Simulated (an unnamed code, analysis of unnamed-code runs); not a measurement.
# Calculated records

**AlAs (F-43m):V_Al (0), patterns of moments**

The cell holds 63 atoms: 31 Al and 32 As. Cell: a = 11.456 Å, b = 11.456 Å, c = 11.456 Å, α = 90.0°, β = 90.0°, γ = 90.0°. It derives from AlAs (space group F-43m). Nearest the centre at fractional (0.500, 0.500, 0.500): As46 at 2.46 Å, As31 at 2.46 Å, As53 at 2.47 Å, As8 at 2.47 Å, Al58 at 4.02 Å, Al57 at 4.02 Å, Al59 at 4.02 Å, Al42 at 4.02 Å.

* method: plane-wave PAW DFT, PBE; single point of a defect supercell from a chosen pattern of moments, total moment held (and 1 further level or step)
* program: the unnamed code and analysis of the unnamed code runs 0.2.0
* settings of one run: cutoff 420 eV, 1×1×1 k-mesh, smearing width 0.01 eV, host energy dense -2697.31 eV/atom, host miss at planned k 0.0608964 eV/atom, planned k 1x1x1 Gamma-centred, pattern (1, 0, 1, 1), neighbours (45, 30, 52, 7), PAW set soft 2, cell from the host's, relaxed in a run of its own
* cost: 6 runs, 4.2 min in all on 4 threads of Arm Neoverse V1, shared host (the runs of this entry)
* notes: The run is spin-polarised, with a total moment of 3.00 μB a cell (absolute 3.18). One k-point samples the zone, so gaps and level spacings can miss the band edges. Limits: sampling at the zone centre alone can move energies of charged and open-shell states by tenths of an eV or more in cells of this size; PBE makes the gap too small and tends to spread out bound carriers.
* lowest total moment (PBE): 3 μB
* next total moment (PBE): 1 μB, 0.083 eV higher

Under PBE the 6 starts end in 2 distinct energies; a total of 3 μB lies lowest, 0.083 eV under 1 μB. In the lowest state the spheres of these neighbours hold 0.92 of the 3 μB, so most of the spin lies outside them or farther off.

[Hosts, paths, dates, database ids (printed as entryN), source tags and the programs' standing remarks are cut or masked in the printed files.]
